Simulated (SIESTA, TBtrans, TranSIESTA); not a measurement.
# Green-function transport: C6 chain between two Fe chains

Which level of theory is enough for the transmission of C6 chain between two Fe chains? The current runs along the third cell vector; the first and last atoms are layers of the leads.

Main program and level: SIESTA 5.4.2, TranSIESTA 5.4.2 and TBtrans 5.4.2; PBE, numerical atomic orbitals (DZP), PseudoDojo norm-conserving files converted to PSML; other levels are named step by step, in the first sound run; inputs show where later runs differ.

### 1. The starting structure

The cell holds 18 atoms: 12 Fe and 6 C. Cell: a = 9.000 Å, b = 9.000 Å, c = 34.640 Å, α = 90.0°, β = 90.0°, γ = 90.0°. Regions: left electrode layer, 4 atoms (4 Fe); scattering region, 10 atoms (4 Fe and 6 C); right electrode layer, 4 atoms (4 Fe). Vacuum lies along a and b. The structure's axis is c.

As a file:

```xyz
18
Lattice="9.0000 0.0000 0.0000 0.0000 9.0000 0.0000 0.0000 0.0000 34.6404" Properties=species:S:1:pos:R:3
Fe    4.5000    4.5000    1.1300
Fe    4.5000    4.5000    3.3900
Fe    4.5000    4.5000    5.6500
Fe    4.5000    4.5000    7.9100
Fe    4.5000    4.5000   10.1700
Fe    4.5000    4.5000   12.4300
C     4.5000    4.5000   14.1352
C     4.5000    4.5000   15.3652
C     4.5000    4.5000   16.7052
C     4.5000    4.5000   17.9352
C     4.5000    4.5000   19.2752
C     4.5000    4.5000   20.5052
Fe    4.5000    4.5000   22.2104
Fe    4.5000    4.5000   24.4704
Fe    4.5000    4.5000   26.7304
Fe    4.5000    4.5000   28.9904
Fe    4.5000    4.5000   31.2504
Fe    4.5000    4.5000   33.5104
```

### 2. Bulk run of the lead

First the electrode alone: a periodic run of one principal layer, saved for the self-energies. Its Fermi level is the reference for all that follows.

ELEC.fdf reads:

```
SystemLabel ELEC
NumberOfAtoms 4
NumberOfSpecies 2
%block ChemicalSpeciesLabel
  1 26 Fe
  2 6 C
%endblock ChemicalSpeciesLabel
LatticeConstant 1.0 Ang
%block LatticeVectors
  9.000000 0.000000 0.000000
  0.000000 9.000000 0.000000
  0.000000 0.000000 9.040000
%endblock LatticeVectors
AtomicCoordinatesFormat Ang
%block AtomicCoordinatesAndAtomicSpecies
  4.500000 4.500000 1.130000 1
  4.500000 4.500000 3.390000 1
  4.500000 4.500000 5.650000 1
  4.500000 4.500000 7.910000 1
%endblock AtomicCoordinatesAndAtomicSpecies
%block DM.InitSpin
  1 3.00
  2 3.00
  3 3.00
  4 3.00
%endblock DM.InitSpin
XC.Functional GGA
XC.Authors PBE
PAO.BasisSize DZP
PAO.EnergyShift 0.01 Ry
PAO.SplitNorm 0.15
Mesh.Cutoff 300 Ry
ElectronicTemperature 300 K
Spin polarized
MaxSCFIterations 200
SCF.MustConverge true
SCF.DM.Tolerance 0.0001
SCF.H.Tolerance 0.001 eV
SCF.Mixer.Method Pulay
SCF.Mixer.Weight 0.05
SCF.Mixer.History 10
WriteMullikenPop 1
%block kgrid.MonkhorstPack
  1 0 0 0.0
  0 1 0 0.0
  0 0 34 0.0
%endblock kgrid.MonkhorstPack
Diag.ParallelOverK true
TS.HS.Save true
```

Command:

```console
$ OMP_NUM_THREADS=1 mpirun -n 4 siesta ELEC.fdf > dzp.lead.out
```

Log:

```text
[set-up: chosen lines alone; mixer, timer, moment and ruler lines and repeats of a warning are left out throughout]
                           *  WELCOME TO SIESTA  *
reinit: Reading from file ELEC.fdf
reinit: System Label: ELEC
Semicore shell(s) with  8 electrons included in the valence for Fe
%block PAO.Basis                 # Define Basis set
# WARNING: This information might be incomplete!
Fe                    5                    # Species label, number of l-shells
 n=3   0   1                         # n, l, Nzeta
   2.379
   1.000
 n=4   0   2                         # n, l, Nzeta
   6.575      4.796
   1.000      1.000
 n=3   1   1                         # n, l, Nzeta
   2.635
   1.000
 n=4   1   1                         # n, l, Nzeta
   6.575
   1.000
 n=3   2   2                         # n, l, Nzeta
   4.098      2.575
   1.000      1.000
C                     2                    # Species label, number of l-shells
 n=2   0   2                         # n, l, Nzeta
   4.484      3.048
   1.000      1.000
 n=2   1   2 P   1                   # n, l, Nzeta, Polarization, NzetaPol
   5.436      3.692
   1.000      1.000
%endblock PAO.Basis
siesta: System type = chain
initatomlists: Number of atoms, orbitals, and projectors:      4    76    72
redata: Spin configuration                          = collinear
redata: Mesh Cutoff                                 =   300.0000 Ry
redata: Max. number of SCF Iter                     =      200
Total number of electrons:    64.000000
siesta: k-grid: Number of k-points = 18
Attempting to read DM from file... Failed...
InitMesh: MESH = 96 x 96 x 96 = 884736
InitMesh: Mesh cutoff (required, used) =   300.000   311.679 Ry
[...]
iscf     Eharris(eV)        E_KS(eV)     FreeEng(eV)     dDmax    Ef(eV) dHmax(eV)
   scf:    1   -13612.523398   -13616.305784   -13616.315843  0.720343 -1.815378  9.768020
   scf:    2   -13619.830004   -13618.146251   -13618.155286  0.062327 -2.024985  7.901069
   scf:    3   -13622.608933   -13621.326825   -13621.335151  0.212803 -2.861040  1.472170
   scf:    4   -13618.617360   -13620.463773   -13620.488527  0.132366 -3.441608  4.224205
   scf:    5   -13621.651218   -13621.496449   -13621.504880  0.157663 -2.702054  0.610461
   scf:    6   -13621.499489   -13621.497973   -13621.506482  0.001815 -2.698699  0.586705
   scf:    7   -13621.519752   -13621.513777   -13621.522493  0.028271 -2.833326  0.173825
   scf:    8   -13621.501623   -13621.508403   -13621.517233  0.008535 -2.869491  0.357656
   scf:    9   -13621.517960   -13621.515255   -13621.523896  0.012334 -2.802046  0.023244
   scf:   10   -13621.515258   -13621.515278   -13621.523911  0.001027 -2.794637  0.013887
   scf:   11   -13621.515259   -13621.515275   -13621.523918  0.000860 -2.798413  0.006354
mix: Pulay -- inversion failed, > SVD [rank/size] 5 / 9
   scf:   12   -13621.515281   -13621.515279   -13621.523920  0.000264 -2.797432  0.000304
   scf:   13   -13621.515279   -13621.515279   -13621.523920  0.000005 -2.797426  0.000185
SCF Convergence by DM+H criterion
max |DM_out - DM_in|         :     0.0000046729
max |H_out - H_in|      (eV) :     0.0001848528
SCF cycle converged after 13 iterations
[...]
siesta: E_KS(eV) =           -13621.5153
[...]
Max    0.000000    constrained
[...]
siesta: Final energy (eV):
siesta:  Band Struct. =   -2236.552110
siesta:       Kinetic =    6326.011151
siesta:       Hartree =   11192.382806
siesta:         Edftu =       0.000000
siesta:       Eso     =       0.000000
siesta:    Ext. field =       0.000000
siesta:         Exch. =   -1835.432545
siesta:         Corr. =     -98.585078
siesta:     Bulk bias =       0.000000
siesta:   Exch.-corr. =   -1934.017623
siesta:  Ion-electron =  -29007.725481
siesta:       Ion-ion =    -198.166131
siesta:       Ekinion =       0.000000
siesta: D3 dispersion =       0.000000
siesta:         Total =  -13621.515279
siesta:         Fermi =      -2.797426
[...]
WARNING: BASIS_ENTHALPY and BASIS_HARRIS_ENTHALPY files are deprecated. They will be removed in future releases.
[...]
Mulliken Atomic Populations:
Atom #   charge [q] valence [e]      Sz [e]  Species
     1     0.000000   16.000000    3.389785  Fe
     2     0.000000   16.000000    3.389785  Fe
     3    -0.000000   16.000000    3.389785  Fe
     4    -0.000000   16.000000    3.389785  Fe
-------------------------------------------
 Total    -0.000000               13.559139
[...]
Job completed
Job completed
```

Wall time 4.8 s (4 MPI ranks of Arm Neoverse V1, shared host); peak memory 0.74 GiB.

Numbers from this step:

- free energy: -13621.5239 eV
- Fermi energy: -2.797 eV
- orbitals: 76
- largest coupling past the next principal layer: 0 eV

SIESTA lists orbital radii in bohr. The longest on the lead's atoms, 6.58 bohr, is 3.48 Å, so two such orbitals overlap up to 6.96 Å; the nearest atoms of layers two apart are 11.30 Å apart. The projectors of the pseudopotentials let the Hamiltonian reach a little farther than the overlap.

The open system couples each principal layer to its neighbours alone. The stored Hamiltonian has no element past the next layer.

[end of part 1 of 5]

[Logs are printed without paths, hosts, clocks, repeated set-up lines and the standing remarks that a program may print on its own settings, such as how far it seeks lower states.]

[Hosts, paths, dates, database ids (printed as entryN), source tags and the programs' standing remarks are cut or masked in the printed files.]

[The hand estimate by Mott's formula is printed only where it lies within 25 % of the full integral.]
